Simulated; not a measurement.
# Simulated STM of Ag(110) with every second atom of each close-packed row removed, part 2 of 3

Wanted: filled- and empty-state images of Ag(110) with every second atom of each close-packed row removed.

Plane-wave DFT, PBEsol, built-in PAW (the session's first sound run).

So far, work function, upper face (eV): step 2 (relaxing the slab) 4.31.

**3. Images and spectra**

This step: plane-wave DFT, PBEsol, built-in PAW; Tersoff-Hamann images.

In the Tersoff-Hamann model the current follows the density of the states between the Fermi level and the bias, at the tip's place. That density is a faint tail, so the mesh is dense, empty bands are added and converged tightly, and narrow windows give the spectrum.

File input.yaml:

```yaml
crystal:
  lattice:
    - [4.09, 0.0, 0.0]
    - [0.0, 5.7841334701, 0.0]
    - [0.0, 0.0, 22.7841334701]
  atoms:
    - { symbol: Ag, position: [0.0, 0.0, 0.3730666348] }
    - { symbol: Ag, position: [0.0, 0.5, 0.3730666348] }
    - { symbol: Ag, position: [0.5, 0.25, 0.4365333174] }
    - { symbol: Ag, position: [0.5, 0.75, 0.4365333174] }
    - { symbol: Ag, position: [0.0, 0.0, 0.4966484664] }
    - { symbol: Ag, position: [0.0, 0.5, 0.5015625602] }
    - { symbol: Ag, position: [0.5, 0.2504658272, 0.5609185213] }
    - { symbol: Ag, position: [0.5, 0.7495341728, 0.5609185213] }
    - { symbol: Ag, position: [0.0, 0.0, 0.6155430606] }
kpoints:
  mp_grid: { grid: [14, 10, 1] }
hamiltonian:
  xc: pbesol
scf:
  occupations: { method: fermi_dirac, width: 0.05 }
  convergence: { dr2_threshold: 1.0e-09 }
  n_extra_bands: 20
efield:
  axis: 3
  dipole_correction: true
  ramp_position: 0.97
  ramp_width: 0.06
output:
  band_densities:
    - { e_range: [-0.3, 0] }
    - { e_range: [-1.0, 0] }
    - { e_range: [-2.0, 0] }
    - { e_range: [0, 0.3] }
    - { e_range: [0, 1.0] }
    - { e_range: [0, 2.0] }
    - { e_range: [-2.0, -1.8] }
    - { e_range: [-1.8, -1.6] }
    - { e_range: [-1.6, -1.4] }
    - { e_range: [-1.4, -1.2] }
    - { e_range: [-1.2, -1.0] }
    - { e_range: [-1.0, -0.8] }
    - { e_range: [-0.8, -0.6] }
    - { e_range: [-0.6, -0.4] }
    - { e_range: [-0.4, -0.2] }
    - { e_range: [-0.2, 0.0] }
    - { e_range: [0.0, 0.2] }
    - { e_range: [0.2, 0.4] }
    - { e_range: [0.4, 0.6] }
    - { e_range: [0.6, 0.8] }
    - { e_range: [0.8, 1.0] }
    - { e_range: [1.0, 1.2] }
    - { e_range: [1.2, 1.4] }
    - { e_range: [1.4, 1.6] }
    - { e_range: [1.6, 1.8] }
    - { e_range: [1.8, 2.0] }
  band_residual_tolerance: 0.0001
  dos: { projected: true, e_range: [-5, 4] }
  write_potential: true
  write_density: true
  volumetric_format: npy
```

On the command line:

```bash
$ dft run input.yaml --threads 4 --pin off --max-ram 6144MiB --backend cpu --events-out ev --progress --plain --runs-dir out
```

Numbers of over 12 decimals in the logs are rounded to 6 here.

Log:

```text
[...]
Crystal: 9 atoms, lattice volume = 539.007 Å³
Basis set: ecut = 420 eV, 10507 PW (Γ)
Bands: 106, of which v1, the nominal top of the filled ones, is band 86 counted from 1 (85 counted from 0)
Symmetry: 4 space group operations
[...]
k-points: 48 of 140
[...]
SCF iter   1: F=—  HF=-67696.434073 eV  |F-HF|=—  |Δ(HF+E_count)|=         —  Δρ=4.61e-3  dr2=1.17e-1  ethr=1.77e-3  p=0.012 e·Å  D=4.05e-3 V/Å  ΔV_dip=-0.09 eV  dr2_dipole=1.35e-3  V_vac-E_F(+/−)=4.19/4.28 eV  ⟨swp⟩=7.1  Hψ=21212  notcnv=0  defer=260
[...]
SCF iter  10: F=-67696.411139 eV  HF=-67696.411139 eV  |F-HF|=2.47e-10  |Δ(HF+E_count)|=  9.75e-10  Δρ=1.51e-7  dr2=1.14e-10  ethr=1.00e-12  p=0.008 e·Å  D=2.75e-3 V/Å  ΔV_dip=-0.06 eV  dr2_dipole=2.50e-12  V_vac-E_F(+/−)=4.29/4.35 eV  ⟨swp⟩=22.7  Hψ=23852  notcnv=0
SCF 1 converged in 10 iterations: F = -67696.411139 eV  dr2 = 1.14e-10
[...]
SCF converged after 10 iterations
Free energy (F): -67696.411139 eV
[...]
Internal energy: -67696.385800 eV  (E = F + TS)
E sigma→0 (E₀):  -67696.398469 eV
Entropy (-TS):   -0.025339 eV (-2.815 meV/atom)
Fermi energy:    1.805043 eV
Dipole field:    D = 0.002753 V/Å  (p = 0.008202 e·Å, saw-weighted, corrected)
Work function:   Φ+ = 4.2892 eV   Φ− = 4.3519 eV
[...]
--- Band table (eV; the first three rows and the last of 48) ---
  k-point 0: bands = [... 82 lower, -0.7397, 0.6974, 1.7058, 1.7145, 2.8058, 3.1366, 3.2854, 4.5581, ... 16 higher]
  k-point 1: bands = [... 82 lower, -0.7559, 0.6057, 0.8784, 2.0805, 2.7375, 3.2000, 3.8439, 4.6504, ... 16 higher]
  k-point 2: bands = [... 82 lower, -0.7817, -0.1166, 0.7545, 1.3578, 3.1366, 3.7199, 3.9498, 4.9842, ... 16 higher]
  k-point 47: bands = [... 82 lower, 0.3030, 0.3860, 0.4165, 1.7295, 2.0963, 2.3801, 2.6763, 3.9964, ... 16 higher]
--- Band densities, each state counted as filled ---
  window                                       electrons  max residual (eV)  cut levels
  e_range: [-0.3, 0]                            0.771429             3.2e-6           0
  e_range: [-1, 0]                              2.642857             3.2e-6           0
  e_range: [-2, 0]                              4.757143             3.2e-6           0
  e_range: [0, 0.3]                             0.700000             1.7e-5           0
  e_range: [0, 1]                               2.728571             3.5e-5           0
  e_range: [0, 2]                               6.128571             3.5e-5           0
  e_range: [-2, -1.8]                           0.571429             9.3e-7           0
  e_range: [-1.8, -1.6]                         0.271429             1.0e-6           0
  e_range: [-1.6, -1.4]                         0.385714             8.1e-7           0
  e_range: [-1.4, -1.2]                         0.385714             9.2e-7           0
  e_range: [-1.2, -1]                           0.500000             9.2e-7           0
  e_range: [-1, -0.8]                           0.557143             8.3e-7           0
  e_range: [-0.8, -0.6]                         0.485714             8.6e-7           0
  e_range: [-0.6, -0.4]                         0.485714             8.8e-7           0
  e_range: [-0.4, -0.2]                         0.528571             2.6e-6           0
  e_range: [-0.2, 0]                            0.585714             3.2e-6           0
  e_range: [0, 0.2]                             0.628571             1.7e-5           0
  e_range: [0.2, 0.4]                           0.442857             1.8e-5           0
  e_range: [0.4, 0.6]                           0.471429             2.8e-5           0
  e_range: [0.6, 0.8]                           0.614286             1.1e-5           0
  e_range: [0.8, 1]                             0.571429             3.5e-5           0
  e_range: [1, 1.2]                             0.528571             2.7e-5           0
  e_range: [1.2, 1.4]                           0.771429             3.0e-5           0
  e_range: [1.4, 1.6]                           0.671429             1.9e-5           0
  e_range: [1.6, 1.8]                           0.685714             1.7e-5           0
  e_range: [1.8, 2]                             0.742857             1.9e-5           0
```

The job ended after 66 s (4 threads of Intel Xeon Platinum 8375C at 2.90GHz (Ice Lake), shared host; peak memory 3.2 GiB).

This step gave:

- energy at zero smearing: -67696.3985 eV
- work function, upper face: 4.289 eV
- work function, lower face: 4.352 eV
- dipole along the normal: 0.008202 e·Å
- decay constant at -0.3 V: 1.142 Å⁻¹
- decay constant at -1 V: 1.151 Å⁻¹
- decay constant at -2 V: 1.163 Å⁻¹
- decay constant at +0.3 V: 1.151 Å⁻¹
- decay constant at +1 V: 1.130 Å⁻¹
- decay constant at +2 V: 0.8787 Å⁻¹
- step between the vacuum levels: -0.06273 eV

Tip height over the top atom over a1 and a2. Constant current at the density 4.090e-05 e/Å^3, sample bias +1 V.

Ten even steps from '0' (3.07 Å) to '9' (3.74 Å):
```
999999999998888888889999999999
999999988888888888888888999999
888888888877777777777888888888
777777777777666666677777777777
666666666665555555556666666666
444444444444444444444444444444
333333333333333333333333333333
111111122222222222222222111111
000000011111111111111111000000
000000000011111111111000000000
000000011111111111111111000000
111111122222222222222222111111
333333333333333333333333333333
444444444444444444444444444444
666666666665555555556666666666
777777777777666666677777777777
888888888877777777777888888888
999999988888888888888888999999
999999999998888888889999999999
999999999999888888899999999999
```
Columns: a1 from 0 to 0.967; rows upwards: a2 from 0 to 0.95.

Tip height over the top atom over a1 and a2. Constant current at the density 3.386e-04 e/Å^3, sample bias +2 V.

Ten even steps from '0' (3.03 Å) to '9' (3.80 Å):
```
999999998888887778888889999999
999999888887777777778888899999
888888887777766666777778888888
777777776666666566666667777777
666666655555544444555555666666
555554444443333333334444445555
333333332222222222222223333333
222221111111111111111111112222
111000000000000000000000000011
000000000000000000000000000000
111000000000000000000000000011
222221111111111111111111112222
333333332222222222222223333333
555554444443333333334444445555
666666655555544444555555666666
777777776666666566666667777777
888888887777766666777778888888
999999888887777777778888899999
999999998888887778888889999999
999999999888888888888899999999
```
Columns: a1 from 0 to 0.967; rows upwards: a2 from 0 to 0.95.

Tip height over the top atom over a1 and a2. Constant current at the density 1.299e-05 e/Å^3, sample bias -0.3 V.

Values in Å, 12 rows by 16 columns, each cell a mean:
```
3.76 3.75 3.74 3.73 3.71 3.69 3.68 3.67 3.67 3.67 3.69 3.70 3.72 3.73 3.75 3.75
3.68 3.67 3.66 3.65 3.63 3.62 3.61 3.60 3.60 3.60 3.61 3.63 3.64 3.66 3.67 3.67
3.54 3.54 3.53 3.52 3.51 3.49 3.48 3.48 3.48 3.48 3.49 3.50 3.51 3.53 3.54 3.54
3.33 3.33 3.32 3.32 3.31 3.30 3.30 3.29 3.29 3.29 3.30 3.31 3.31 3.32 3.33 3.33
3.12 3.12 3.12 3.12 3.12 3.12 3.12 3.13 3.13 3.12 3.12 3.12 3.12 3.12 3.12 3.12
2.98 2.98 2.99 2.99 3.00 3.01 3.02 3.02 3.02 3.02 3.02 3.01 3.00 2.99 2.98 2.98
3.05 3.05 3.05 3.06 3.06 3.07 3.07 3.07 3.07 3.07 3.07 3.06 3.06 3.05 3.05 3.05
3.25 3.25 3.24 3.24 3.24 3.23 3.23 3.23 3.23 3.23 3.23 3.23 3.24 3.24 3.25 3.25
3.46 3.45 3.45 3.44 3.43 3.41 3.41 3.40 3.40 3.40 3.41 3.42 3.43 3.44 3.45 3.45
3.63 3.63 3.62 3.61 3.59 3.58 3.57 3.56 3.56 3.56 3.57 3.59 3.60 3.61 3.63 3.63
3.73 3.73 3.72 3.70 3.69 3.67 3.66 3.65 3.65 3.65 3.66 3.68 3.70 3.71 3.72 3.73
3.78 3.77 3.76 3.75 3.73 3.71 3.70 3.69 3.69 3.69 3.70 3.72 3.74 3.75 3.77 3.77
```
Columns: a1 from 0 to 0.967; rows upwards: a2 from 0 to 0.95.

Tip height over the top atom over a1 and a2. Constant current at the density 5.603e-05 e/Å^3, sample bias -2 V.

Ten even steps from '0' (3.01 Å) to '9' (3.78 Å):
```
999999999888888888888899999999
999999888888777777788888899999
888888887777777777777778888888
777777777666666666666677777777
666666665555555555555556666666
555555444444433333444444455555
333333333322222222222333333333
222222111111111111111111122222
111110000000000000000000001111
000000000000000000000000000000
111110000000000000000000001111
222222111111111111111111122222
333333333322222222222333333333
555555444444433333444444455555
666666665555555555555556666666
777777777666666666666677777777
888888887777777777777778888888
999999888888777777788888899999
999999999888888888888899999999
999999999888888888888899999999
```
Columns: a1 from 0 to 0.967; rows upwards: a2 from 0 to 0.95.

Density over a1 and a2. Constant height 3.5 Å over the top atom, sample bias +0.3 V.

Ten even steps from '0' (0.44 × 1e-5 e/Å³) to '9' (2.33 × 1e-5 e/Å³):
```
999998888777766666777788889999
888888777766666666666777788888
777766666655555555555666666777
555555554444444444444445555555
444433333333333333333333333444
222222222222222222222222222222
111111111111111111111111111111
000000000000000000000000000000
000000000000000000000000000000
000000000000000000000000000000
000000000000000000000000000000
000000000000000000000000000000
111111111111111111111111111111
222222222222222222222222222222
444433333333333333333333333444
555555554444444444444445555555
777766666655555555555666666777
888888777766666666666777788888
999998888777766666777788889999
999999888877777777777888899999
```
Columns: a1 from 0 to 0.967; rows upwards: a2 from 0 to 0.95.

Table of local density of states 4 A over the top atom by energy, zero at the Fermi level; values in e/(Å³ eV):

```tsv
energy (eV)	mean over the cell	over Ag (atom 9)
-1.90	1.0e-6	1.8e-6
-1.70	5.2e-7	9.2e-7
-1.50	1.1e-6	2.3e-6
-1.30	1.7e-6	3.3e-6
-1.10	8.3e-6	1.6e-5
-0.90	1.7e-5	3.1e-5
-0.70	9.8e-6	1.7e-5
-0.50	1.3e-5	2.4e-5
-0.30	1.9e-5	3.5e-5
-0.10	1.7e-5	3.1e-5
0.10	1.7e-5	3.3e-5
0.30	8.3e-6	1.4e-5
0.50	1.0e-5	1.4e-5
0.70	1.7e-5	2.6e-5
0.90	1.4e-5	2.4e-5
1.10	2.1e-5	3.9e-5
1.30	9.0e-5	1.6e-4
1.50	1.9e-4	3.0e-4
1.70	1.4e-4	2.3e-4
1.90	2.0e-4	3.0e-4
```

States from 0 to 0.3 eV. Table of planar mean of the window's density by height over the top atom:

```tsv
height over the top atom (Å)	planar mean of the window's density (e/Å³)
1.50	8.3e-4
1.75	5.2e-4
2.00	3.1e-4
2.25	1.9e-4
2.50	1.1e-4
2.75	6.3e-5
3.00	3.6e-5
3.25	2.1e-5
3.50	1.2e-5
3.75	6.7e-6
4.00	3.8e-6
4.25	2.1e-6
4.50	1.2e-6
4.75	6.6e-7
5.00	3.6e-7
5.25	2.0e-7
5.50	1.1e-7
5.75	6.2e-8
6.00	3.5e-8
6.25	1.9e-8
6.50	1.1e-8
6.75	6.0e-9
7.00	3.4e-9
```

Projected DOS per atom over height of the atomic layer and energy from the Fermi level. Layers: Ag2 Ag2 Ag2 Ag2 Ag from below.

Values in states/eV, 22 rows by 5 columns, each cell a mean:
```
0.05 0.05 0.05 0.08 0.13
0.08 0.08 0.07 0.10 0.11
0.12 0.09 0.11 0.16 0.30
0.10 0.11 0.08 0.13 0.17
0.23 0.17 0.15 0.17 0.27
0.23 0.20 0.17 0.20 0.31
0.24 0.20 0.16 0.19 0.28
0.27 0.22 0.23 0.25 0.19
0.20 0.15 0.19 0.18 0.15
0.29 0.24 0.28 0.28 0.28
0.31 0.18 0.24 0.21 0.39
0.27 0.23 0.20 0.19 0.34
0.29 0.18 0.23 0.18 0.37
0.22 0.20 0.17 0.20 0.24
0.22 0.21 0.19 0.24 0.17
0.24 0.23 0.21 0.29 0.26
2.22 2.16 2.25 2.29 2.50
5.02 3.94 2.98 4.33 4.85
4.26 2.36 2.97 2.85 5.52
4.08 2.02 2.72 2.47 4.03
3.92 3.38 2.92 3.80 2.40
2.73 3.59 2.30 3.47 2.97
```
Columns: height of the atomic layer (Å) from 8.5 to 14.0 (not evenly spaced); rows upwards: energy from the Fermi level (eV) from -4.97 to 3.92.

Band density in the cb plane at fractional x = 0.000, with atoms of Ag within 0.2 Å of it.

Ten steps, logarithmic in the rise over the least value, from '0' (0.00 × 1e-2 Å⁻³) to '9' (3.41 × 1e-2 Å⁻³), each cell a mean:
```
00000000124566797545678976435787665321000000
00000000123566565444556755434445654321000000
00000000123455554444555555444445543210000000
00000000112345555444555555444444432110000000
00000000012345554444455555444433321100000000
00000000012344565334456765444332211000000000
00000000012345687434447974443322110000000000
00000000012345787434448985443322110000000000
00000000012345676334446864443332211000000000
00000000012344554444455655444333221100000000
00000000112345554444555555444444332100000000
00000000123455555444555555444444443210000000
00000000123456554444555555444445554311000000
00000000124566676445567865434665665321000000
00000000124577898645679986436898765321000000
```
Columns run along c (16.0 Å, from fractional 0.13 to 0.83 of the cell), rows up along b (5.8 Å). Atoms in or near the plane, at fractional coordinates: Ag at (0.37, 0.00), Ag at (0.37, 0.50), Ag at (0.50, 0.00), Ag at (0.50, 0.50), Ag at (0.62, 0.00).

Band density in the cb plane at fractional x = 0.000, with atoms of Ag within 0.2 Å of it.

Ten steps, logarithmic in the rise over the least value, from '0' (0.00 Å⁻³) to '9' (0.13 Å⁻³), each cell a mean:
```
00000000123566797534678986446787765321000000
00000000123455564434556654444545664321000000
00000000123455554444444444444445543210000000
00000000113455555444444444444444432210000000
00000000113455555443444444443333322100000000
00000000123455565443445655433332211000000000
00000000123455687543457876443322111000000000
00000000123465797543468986443322110000000000
00000000123455675443456765443322211000000000
00000000113455554443445554433333221100000000
00000000112455555444444444444444332110000000
00000000123455555444444444444445443210000000
00000000123455554444455544444445554311000000
00000000123566686434567765445665665321000000
00000000123567898644689997446898775421000000
```
Columns run along c (16.0 Å, from fractional 0.13 to 0.83 of the cell), rows up along b (5.8 Å). Atoms in or near the plane, at fractional coordinates: Ag at (0.37, 0.00), Ag at (0.37, 0.50), Ag at (0.50, 0.00), Ag at (0.50, 0.50), Ag at (0.62, 0.00).

Band density in the cb plane at fractional x = 0.000, with atoms of Ag within 0.2 Å of it.

Ten steps, logarithmic in the rise over the least value, from '0' (0.00 Å⁻³) to '9' (0.26 Å⁻³), each cell a mean:
```
00000000013455787544578985445787654310000000
00000000012455565444456654444555554210000000
00000000012345554444444444444445543210000000
00000000012345554443444444444444332100000000
00000000012345554443444554443333221100000000
00000000012455565443456665443322211000000000
00000000012455787543458986543322110000000000
00000000012456797543468986543321110000000000
00000000012455676443457775543322110000000000
00000000012345554443445555443332211000000000
00000000012345554443444444444443321100000000
00000000012345554443444444444444432110000000
00000000012345554444445544444445543210000000
00000000012455676444567865445666654310000000
00000000113456798544689986446897664310000000
```
Columns run along c (16.0 Å, from fractional 0.13 to 0.83 of the cell), rows up along b (5.8 Å). Atoms in or near the plane, at fractional coordinates: Ag at (0.37, 0.00), Ag at (0.37, 0.50), Ag at (0.50, 0.00), Ag at (0.50, 0.50), Ag at (0.62, 0.00).

By hand: a state at energy E under a flat barrier decays with κ = 0.512 √(barrier in eV) Å⁻¹. For the window at +0.3 V the mean barrier is 4.29 − (+0.15) = 4.14 eV, so κ = 1.04 Å⁻¹ for states at the zone centre; the fit gives 1.15 Å⁻¹. It is larger, as for states with momentum along the surface, which decay faster.

Over the biases and setpoints the corrugation runs from 0.68 to 0.82 Å.

[end of part 2 of 3]

[Logs are printed without paths, hosts, clocks, repeated set-up lines and the standing remarks that a program may print on its own settings, such as how far it seeks lower states.]

[Hosts, paths, dates, database ids (printed as entryN), source tags and the programs' standing remarks are cut or masked in the printed files.]
